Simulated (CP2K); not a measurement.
Consider pyridine at its PBE geometry (Å).

```xyz
11

C    -0.3936    1.1315    0.0220
C    -1.2804    0.0696   -0.1658
C    -0.7717   -1.2325   -0.1859
N     0.5318   -1.5264   -0.0337
C     1.3719   -0.4916    0.1498
C     0.9627    0.8449    0.1857
H    -0.7529    2.1604    0.0416
H    -2.3485    0.2417   -0.2970
H    -1.4392   -2.0861   -0.3297
H     2.4264   -0.7502    0.2763
H     1.6935    1.6389    0.3367
```

Method: CP2K XAS_TDP, all-electron GAPW, PBEh(45%), aug-cc-pVDZ, TDA, GW2X-corrected core level, no relativity.

Question: Where do the C K-edge lines lie, and how strong are they?

Leading lines: C1 287.07 eV, C2 287.23 eV and C3 287.49 eV. The leading line of an atom is its first one with 35 % of the strongest within 2.5 eV of its lowest line over the strength cut. Core ionisation energies at this level: C2 292.18, C3 292.85 and C1 292.58 eV.

The first six lines of each atom with a strength over 0.0015:

```
                              atom  energy (eV)  states  strength, one atom  above the computed threshold
          C1 (bonded to 2 C and H)       287.07       1              0.0536                              
                                         290.44       1              0.0112                              
                                         291.74       1              0.0031                              
                                         292.25       1              0.0030                              
                                         292.32       1              0.0023                              
                                         293.24       1              0.0056                           yes
 C2 (bonded to 2 C and H), 2 alike       287.23       1              0.0495                              
                                         290.11       1              0.0111                              
                                         291.20       1              0.0017                              
                                         291.84       1              0.0043                              
                                         291.90       1              0.0029                              
                                         292.88       1              0.0059                           yes
C3 (bonded to C, N and H), 2 alike       287.49       1              0.0549                              
                                         291.00       1              0.0104                              
                                         291.89       1              0.0033                              
                                         292.62       1              0.0018                              
                                         292.64       1              0.0027                              
                                         293.75       1              0.0032                           yes
```

Lines are vertical, at one geometry, with no vibrational structure. GW2X ionisation energies and lines can be off by 1 to 2 eV either way, and a good line position may hide errors that cancel. These values hold no scalar relativity, about 0.1 eV for C 1s. Rydberg lines, and the discretised continuum above threshold, depend on the basis and the box.

Run time: 21 s on 4 threads of Arm Neoverse V1, shared host (CP2K, core-level spectrum, PBEh(45%), all-electron, C5H5N, 11 atoms, basis aug-cc-pVDZ).

[Banner, clock and machine lines of the logs are left out without a mark of their own.]

[Logs are printed without paths, hosts, clocks, repeated set-up lines and the standing remarks that a program may print on its own settings, such as how far it seeks lower states.]

[Hosts, paths, dates, database ids (printed as entryN), source tags and the programs' standing remarks are cut or masked in the printed files.]
